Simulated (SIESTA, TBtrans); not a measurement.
**Green-function transport: 17 atomic layers of GaSb(001), Sb-terminated, between Mo(100) leads (relaxed at zero bias, lead layers held)**

Which level of theory is enough for the transmission of 17 atomic layers of GaSb(001), Sb-terminated, between Mo(100) leads (relaxed at zero bias, lead layers held)? The current runs along the third cell vector; the first and last atoms are layers of the leads.

Program: SIESTA 5.4.2 and TBtrans 5.4.2. Level of theory: PBE, numerical atomic orbitals (DZP), PseudoDojo norm-conserving files converted to PSML; other levels are named step by step, in the first sound run; inputs show where later runs differ. Results are calculated unless marked as measured.

## (1) The starting structure

The cell holds 43 atoms: 26 Mo, 9 Sb and 8 Ga. Its edges and angles: a = 4.469 Å, b = 4.469 Å, c = 47.514 Å, α = 90.0°, β = 90.0°, γ = 90.0°. Regions: left electrode layer, 8 atoms (8 Mo); scattering region, 27 atoms (10 Mo, 9 Sb and 8 Ga); right electrode layer, 8 atoms (8 Mo). The structure's axis is c.

## (2) Relaxing the channel

The cell was put together by a script, and a conductance hangs on how the channel binds, so the channel relaxes first, in a cell of fixed length. The input lists the atoms that are held; the electrode layers are among them, since they must match the electrode run.

RELAX.fdf

```
SystemLabel RELAX
NumberOfAtoms 43
NumberOfSpecies 3
%block ChemicalSpeciesLabel
  1 42 Mo
  2 51 Sb
  3 31 Ga
%endblock ChemicalSpeciesLabel
LatticeConstant 1.0 Ang
%block LatticeVectors
  4.468915 0.000000 0.000000
  0.000000 4.468915 0.000000
  0.000000 0.000000 47.513510
%endblock LatticeVectors
AtomicCoordinatesFormat Ang
%block AtomicCoordinatesAndAtomicSpecies
  0.000000 0.000000 0.790000 1
  2.234457 2.234457 0.790000 1
  2.234457 0.000000 2.370000 1
  0.000000 2.234457 2.370000 1
  0.000000 0.000000 3.950000 1
  2.234457 2.234457 3.950000 1
  2.234457 0.000000 5.530000 1
  0.000000 2.234457 5.530000 1
  0.000000 0.000000 7.110000 1
  2.234457 2.234457 7.110000 1
  2.234457 0.000000 8.690000 1
  0.000000 2.234457 8.690000 1
  0.000000 0.000000 10.706755 2
  2.234457 0.000000 12.239255 3
  2.234457 2.234457 13.771755 2
  0.000000 2.234457 15.304255 3
  0.000000 0.000000 16.836755 2
  2.234457 0.000000 18.369255 3
  2.234457 2.234457 19.901755 2
  0.000000 2.234457 21.434255 3
  0.000000 0.000000 22.966755 2
  2.234457 0.000000 24.499255 3
  2.234457 2.234457 26.031755 2
  0.000000 2.234457 27.564255 3
  0.000000 0.000000 29.096755 2
  2.234457 0.000000 30.629255 3
  2.234457 2.234457 32.161755 2
  0.000000 2.234457 33.694255 3
  0.000000 0.000000 35.226755 2
  2.234457 0.000000 37.243510 1
  0.000000 2.234457 37.243510 1
  0.000000 0.000000 38.823510 1
  2.234457 2.234457 38.823510 1
  2.234457 0.000000 40.403510 1
  0.000000 2.234457 40.403510 1
  0.000000 0.000000 41.983510 1
  2.234457 2.234457 41.983510 1
  2.234457 0.000000 43.563510 1
  0.000000 2.234457 43.563510 1
  0.000000 0.000000 45.143510 1
  2.234457 2.234457 45.143510 1
  2.234457 0.000000 46.723510 1
  0.000000 2.234457 46.723510 1
%endblock AtomicCoordinatesAndAtomicSpecies
XC.Functional GGA
XC.Authors PBE
PAO.BasisSize DZP
PAO.EnergyShift 0.01 Ry
PAO.SplitNorm 0.15
Mesh.Cutoff 200 Ry
ElectronicTemperature 1200 K
Spin non-polarized
MaxSCFIterations 100
SCF.MustConverge false
SCF.DM.Tolerance 0.001
SCF.H.Tolerance 0.01 eV
SCF.Mixer.Method Pulay
SCF.Mixer.Weight 0.1
SCF.Mixer.History 8
WriteMullikenPop 1
%block kgrid.MonkhorstPack
  3 0 0 0.0
  0 3 0 0.0
  0 0 1 0.0
%endblock kgrid.MonkhorstPack
MD.TypeOfRun Broyden
MD.Steps 14
MD.MaxForceTol 0.1 eV/Ang
MD.MaxDispl 0.15 Ang
Geometry.Must.Converge false
WriteForces true
WriteMDXmol true
%block Geometry.Constraints
  atom [1 -- 8]
  atom [36 -- 43]
%endblock Geometry.Constraints
```

On the command line:

```sh
$ OMP_NUM_THREADS=1 mpirun -n 4 siesta RELAX.fdf > relax.out
```

The program printed:

```text
[set-up: chosen lines alone; mixer, timer, moment and ruler lines and repeats of a warning are left out throughout]
                           *  WELCOME TO SIESTA  *
reinit: Reading from file RELAX.fdf
reinit: System Label: RELAX
Semicore shell(s) with  8 electrons included in the valence for Mo
Semicore shell(s) with 10 electrons included in the valence for Sb
Semicore shell(s) with 10 electrons included in the valence for Ga
%block PAO.Basis                 # Define Basis set
# WARNING: This information might be incomplete!
Mo                    5                    # Species label, number of l-shells
 n=4   0   1                         # n, l, Nzeta
   2.931
   1.000
 n=5   0   2                         # n, l, Nzeta
   7.780      5.825
   1.000      1.000
 n=4   1   1                         # n, l, Nzeta
   3.346
   1.000
 n=5   1   1                         # n, l, Nzeta
   7.780
   1.000
 n=4   2   2                         # n, l, Nzeta
   5.681      3.889
   1.000      1.000
Sb                    4                    # Species label, number of l-shells
 n=5   0   2                         # n, l, Nzeta
   5.307      3.824
   1.000      1.000
 n=5   1   2                         # n, l, Nzeta
   6.817      4.987
   1.000      1.000
 n=4   2   1                         # n, l, Nzeta
   3.101
   1.000
 n=5   2   1                         # n, l, Nzeta
   6.817
   1.000
Ga                    4                    # Species label, number of l-shells
 n=4   0   2                         # n, l, Nzeta
   5.761      4.135
   1.000      1.000
 n=4   1   2                         # n, l, Nzeta
   7.969      5.866
   1.000      1.000
 n=3   2   1                         # n, l, Nzeta
   3.094
   1.000
 n=4   2   1                         # n, l, Nzeta
   7.969
   1.000
%endblock PAO.Basis
siesta: System type = bulk
initatomlists: Number of atoms, orbitals, and projectors:     43   800   774
redata: Spin configuration                          = none
redata: Mesh Cutoff                                 =   200.0000 Ry
redata: Max. number of SCF Iter                     =      100
Total number of electrons:   603.000000
siesta: k-grid: Number of k-points = 5
  [ 1 -- 8 ]
  [ 36 -- 43 ]
                        Begin Broyden opt. move =      0
Attempting to read DM from file... Failed...
InitMesh: MESH = 40 x 40 x 432 = 691200
InitMesh: Mesh cutoff (required, used) =   200.000   221.420 Ry
[...]
iscf     Eharris(eV)        E_KS(eV)     FreeEng(eV)     dDmax    Ef(eV) dHmax(eV)
   scf:    1   -87224.705509   -88171.675252   -88172.606009  0.949434 -2.382544133.855399
   scf:    2   777122.030396   193630.358567   193629.460854  2.944987 -6.946863**********
   scf:    3   -77817.283772   -88391.566987   -88392.219648  3.038013 -2.870414105.360235
   scf:    4   -88493.944332   -88492.424506   -88493.138218  0.203185 -2.826942 68.699719
   scf:    5   -88593.724591   -88557.625281   -88558.253135  0.150616 -2.882738 39.588489
   scf:    6   -88593.067666   -88579.795221   -88580.469646  0.097249 -2.964546 22.400866
   scf:    7   -88567.036779   -88578.281698   -88578.967022  0.059499 -3.000796 27.437380
   scf:    8   -88599.303817   -88594.736174   -88595.500462  0.129310 -3.203407  8.369241
   scf:    9   -88602.995985   -88601.510133   -88602.369741  0.142255 -3.538528  4.112396
   scf:   10   -88600.418869   -88601.246898   -88602.136732  0.023004 -3.575662  6.358060
   scf:   11   -88601.716582   -88601.549668   -88602.433979  0.007190 -3.561035  5.094109
   scf:   12   -88601.126030   -88601.908508   -88602.773083  0.016890 -3.558669  2.787903
[... 133 or more further cycles, with the geometry moves between them ...]
   scf:    2    39294.008414   -46081.735005   -46082.495173  2.156913 -3.084751**********
   scf:    3   -90823.680591   -88571.707803   -88572.481592  2.102353 -3.689084 25.300910
   scf:    4   -88602.568545   -88601.830448   -88602.676909  0.088328 -3.574221  6.805010
   scf:    5   -88602.680709   -88602.737118   -88603.584458  0.009203 -3.573638  2.229298
   scf:    6   -88602.851749   -88602.824768   -88603.677093  0.006214 -3.575304  1.210494
   scf:    7   -88602.847772   -88602.839721   -88603.693432  0.001237 -3.576419  0.719505
   scf:    8   -88602.844180   -88602.842250   -88603.696197  0.000460 -3.576842  0.623320
   scf:    9   -88602.840095   -88602.846432   -88603.702832  0.001055 -3.580462  0.150682
   scf:   10   -88602.847745   -88602.847386   -88603.703315  0.000446 -3.579713  0.068275
   scf:   11   -88602.847391   -88602.847441   -88603.703404  0.000156 -3.579632  0.026317
   scf:   12   -88602.847569   -88602.847509   -88603.703437  0.000149 -3.579538  0.013843
   scf:   13   -88602.847584   -88602.847553   -88603.703464  0.000271 -3.579439  0.003745
SCF Convergence by DM+H criterion
max |DM_out - DM_in|         :     0.0002714523
max |H_out - H_in|      (eV) :     0.0037453902
SCF cycle converged after 13 iterations
[...]
siesta: E_KS(eV) =           -88602.8476
[...]
Max    0.063355    constrained
[...]
outcoor: Relaxed atomic coordinates (Ang):
[...]
siesta: Final energy (eV):
siesta:  Band Struct. =  -15395.981157
siesta:       Kinetic =   42323.796434
siesta:       Hartree =  201889.569645
siesta:         Edftu =       0.000000
siesta:       Eso     =       0.000000
siesta:    Ext. field =       0.000000
siesta:         Exch. =  -16284.609709
siesta:         Corr. =   -1115.762378
siesta:     Bulk bias =       0.000000
siesta:   Exch.-corr. =  -17400.372086
siesta:  Ion-electron = -447620.600104
siesta:       Ion-ion =  132204.758558
siesta:       Ekinion =       0.000000
siesta: D3 dispersion =       0.000000
siesta:         Total =  -88602.847553
siesta:         Fermi =      -3.579439
[...]
WARNING: BASIS_ENTHALPY and BASIS_HARRIS_ENTHALPY files are deprecated. They will be removed in future releases.
[...]
Job completed
Job completed
```

The job ended after 18 min (4 MPI ranks of Arm Neoverse V1, shared host; peak memory 1.4 GiB).

The steps of the relaxation:

| step | energy less that of the first step (eV) |
| --- | --- |
| 1 | 0.0000 |
| 2 | -0.1726 |
| 3 | -0.5772 |
| 4 | -0.6355 |
| 5 | -0.6682 |
| 6 | -0.6743 |
| 7 | -0.7235 |
| 8 | -0.7298 |
| 9 | -0.7331 |

The atoms that moved most (Å):

| atom | dx | dy | dz | length |
| --- | --- | --- | --- | --- |
| Sb29 | 0.000 | 0.000 | 0.347 | 0.347 |
| Sb13 | 0.000 | 0.000 | -0.342 | 0.342 |
| Mo30 | 0.000 | 0.000 | 0.111 | 0.111 |
| Mo12 | 0.000 | 0.000 | -0.098 | 0.098 |
| Mo31 | 0.000 | 0.000 | 0.091 | 0.091 |
| Mo11 | 0.000 | 0.000 | -0.079 | 0.079 |
| Mo35 | 0.000 | 0.000 | 0.039 | 0.039 |
| Ga28 | 0.000 | 0.000 | 0.038 | 0.038 |

Numbers from this step:

```yaml
free_energy: -88603.7035 eV
fermi_energy: -3.579 eV
orbitals: 800
largest_force_component_on_a_free_atom: 0.06335 eV/Å
geometry_steps: 10
```

The path lists 9 of the run's 10 geometries; the energy of the last one is missing from the table. From the first geometry to the last the energy changes by -0.740 eV.

## (3) The electrode

This step: PBE, numerical atomic orbitals (DZP), PseudoDojo norm-conserving files converted to PSML; periodic bulk run (SIESTA 5.4.2).

System of this step: principal layer of the lead. The cell holds 8 atoms: 8 Mo. Cell: a = 4.469 Å, b = 4.469 Å, c = 6.320 Å, α = 90.0°, β = 90.0°, γ = 90.0°. The structure's axis is c.

First the electrode alone: a periodic run of one principal layer, saved for the self-energies. Its Fermi level is the reference for all that follows.

ELEC.fdf

```
SystemLabel ELEC
NumberOfAtoms 8
NumberOfSpecies 3
%block ChemicalSpeciesLabel
  1 42 Mo
  2 51 Sb
  3 31 Ga
%endblock ChemicalSpeciesLabel
LatticeConstant 1.0 Ang
%block LatticeVectors
  4.468915 0.000000 0.000000
  0.000000 4.468915 0.000000
  0.000000 0.000000 6.320000
%endblock LatticeVectors
AtomicCoordinatesFormat Ang
%block AtomicCoordinatesAndAtomicSpecies
  0.000000 0.000000 0.790000 1
  2.234457 2.234457 0.790000 1
  2.234457 0.000000 2.370000 1
  0.000000 2.234457 2.370000 1
  0.000000 0.000000 3.950000 1
  2.234457 2.234457 3.950000 1
  2.234457 0.000000 5.530000 1
  0.000000 2.234457 5.530000 1
%endblock AtomicCoordinatesAndAtomicSpecies
XC.Functional GGA
XC.Authors PBE
PAO.BasisSize DZP
PAO.EnergyShift 0.01 Ry
PAO.SplitNorm 0.15
Mesh.Cutoff 300 Ry
ElectronicTemperature 300 K
Spin non-polarized
MaxSCFIterations 200
SCF.MustConverge true
SCF.DM.Tolerance 0.0001
SCF.H.Tolerance 0.001 eV
SCF.Mixer.Method Pulay
SCF.Mixer.Weight 0.05
SCF.Mixer.History 10
WriteMullikenPop 1
%block kgrid.MonkhorstPack
  6 0 0 0.0
  0 6 0 0.0
  0 0 16 0.0
%endblock kgrid.MonkhorstPack
Diag.ParallelOverK true
TS.HS.Save true
TS.DE.Save true
```

On the command line:

```sh
$ OMP_NUM_THREADS=1 mpirun -n 4 siesta ELEC.fdf > periodic.lead.out
```

The program printed:

```text
[set-up: chosen lines alone; mixer, timer, moment and ruler lines and repeats of a warning are left out throughout]
                           *  WELCOME TO SIESTA  *
reinit: Reading from file ELEC.fdf
reinit: System Label: ELEC
Semicore shell(s) with  8 electrons included in the valence for Mo
Semicore shell(s) with 10 electrons included in the valence for Sb
Semicore shell(s) with 10 electrons included in the valence for Ga
%block PAO.Basis                 # Define Basis set
# WARNING: This information might be incomplete!
Mo                    5                    # Species label, number of l-shells
 n=4   0   1                         # n, l, Nzeta
   2.931
   1.000
 n=5   0   2                         # n, l, Nzeta
   7.780      5.825
   1.000      1.000
 n=4   1   1                         # n, l, Nzeta
   3.346
   1.000
 n=5   1   1                         # n, l, Nzeta
   7.780
   1.000
 n=4   2   2                         # n, l, Nzeta
   5.681      3.889
   1.000      1.000
Sb                    4                    # Species label, number of l-shells
 n=5   0   2                         # n, l, Nzeta
   5.307      3.824
   1.000      1.000
 n=5   1   2                         # n, l, Nzeta
   6.817      4.987
   1.000      1.000
 n=4   2   1                         # n, l, Nzeta
   3.101
   1.000
 n=5   2   1                         # n, l, Nzeta
   6.817
   1.000
Ga                    4                    # Species label, number of l-shells
 n=4   0   2                         # n, l, Nzeta
   5.761      4.135
   1.000      1.000
 n=4   1   2                         # n, l, Nzeta
   7.969      5.866
   1.000      1.000
 n=3   2   1                         # n, l, Nzeta
   3.094
   1.000
 n=4   2   1                         # n, l, Nzeta
   7.969
   1.000
%endblock PAO.Basis
siesta: System type = bulk
initatomlists: Number of atoms, orbitals, and projectors:      8   152   144
redata: Spin configuration                          = none
redata: Mesh Cutoff                                 =   300.0000 Ry
redata: Max. number of SCF Iter                     =      200
Total number of electrons:   112.000000
siesta: k-grid: Number of k-points = 312
Attempting to read DM from file... Failed...
InitMesh: MESH = 48 x 48 x 72 = 165888
InitMesh: Mesh cutoff (required, used) =   300.000   318.846 Ry
[...]
iscf     Eharris(eV)        E_KS(eV)     FreeEng(eV)     dDmax    Ef(eV) dHmax(eV)
   scf:    1   -15228.026392   -15282.080019   -15282.086068  0.473146 -1.941998  6.671241
   scf:    2   -15285.446603   -15283.779786   -15283.787186  0.041579 -2.069887  6.099442
   scf:    3   -15297.134639   -15292.533700   -15292.544712  0.371680 -3.377809  0.167185
   scf:    4   -15292.480397   -15292.524088   -15292.534600  0.028680 -3.270029  0.376602
   scf:    5   -15292.563736   -15292.546920   -15292.557836  0.012454 -3.362046  0.092857
   scf:    6   -15292.549168   -15292.548451   -15292.559475  0.004490 -3.390117  0.005574
   scf:    7   -15292.548478   -15292.548469   -15292.559480  0.000588 -3.388213  0.004340
   scf:    8   -15292.548470   -15292.548470   -15292.559481  0.000041 -3.388457  0.003493
   scf:    9   -15292.548469   -15292.548469   -15292.559481  0.000014 -3.388521  0.003238
mix: Pulay -- inversion failed, > SVD [rank/size] 3 / 8
   scf:   10   -15292.548465   -15292.548468   -15292.559484  0.000174 -3.389556  0.000514
   scf:   11   -15292.548468   -15292.548468   -15292.559484  0.000011 -3.389479  0.000284
SCF Convergence by DM+H criterion
max |DM_out - DM_in|         :     0.0000109131
max |H_out - H_in|      (eV) :     0.0002837422
SCF cycle converged after 11 iterations
[...]
siesta: E_KS(eV) =           -15292.5485
[...]
Max    0.000007    constrained
[...]
siesta: Final energy (eV):
siesta:  Band Struct. =   -3197.837389
siesta:       Kinetic =    4821.119728
siesta:       Hartree =    1931.747087
siesta:         Edftu =       0.000000
siesta:       Eso     =       0.000000
siesta:    Ext. field =       0.000000
siesta:         Exch. =   -2067.482586
siesta:         Corr. =    -172.708916
siesta:     Bulk bias =       0.000000
siesta:   Exch.-corr. =   -2240.191502
siesta:  Ion-electron =   -9558.795292
siesta:       Ion-ion =  -10246.428489
siesta:       Ekinion =       0.000000
siesta: D3 dispersion =       0.000000
siesta:         Total =  -15292.548468
siesta:         Fermi =      -3.389479
[...]
WARNING: BASIS_ENTHALPY and BASIS_HARRIS_ENTHALPY files are deprecated. They will be removed in future releases.
[...]
Mulliken Atomic Populations:
Atom #   charge [q] valence [e]  Species
     1     0.000001   13.999999  Mo
     2    -0.000001   14.000001  Mo
     3     0.000000   14.000000  Mo
     4     0.000000   14.000000  Mo
     5     0.000001   13.999999  Mo
     6    -0.000001   14.000001  Mo
     7     0.000000   14.000000  Mo
     8     0.000000   14.000000  Mo
--------------------
 Total     0.000000
[...]
Job completed
Job completed
```

Elapsed: 36 s, on 4 MPI ranks; peak memory 0.93 GiB.

This step gave:

```
free energy                                    : -15292.5595 eV
Fermi energy                                   : -3.389 eV
orbitals                                       : 152
largest coupling past the next principal layer : 4.31e-7 eV
```

SIESTA lists orbital radii in bohr. The longest on the lead's atoms, 7.78 bohr, is 4.12 Å, so two such orbitals overlap up to 8.23 Å; the nearest atoms of layers two apart are 8.21 Å apart. The projectors of the pseudopotentials let the Hamiltonian reach a little farther than the overlap.

The open system couples each principal layer to its neighbours alone. The stored Hamiltonian's elements past the next layer are 4.3e-7 eV at most, small enough to leave out.

(Part 1 of 3 ends here.)

[Logs are printed without paths, hosts, clocks, repeated set-up lines and the standing remarks that a program may print on its own settings, such as how far it seeks lower states.]

[Hosts, paths, dates, database ids (printed as entryN), source tags and the programs' standing remarks are cut or masked in the printed files.]

[The hand estimate by Mott's formula is printed only where it lies within 25 % of the full integral.]
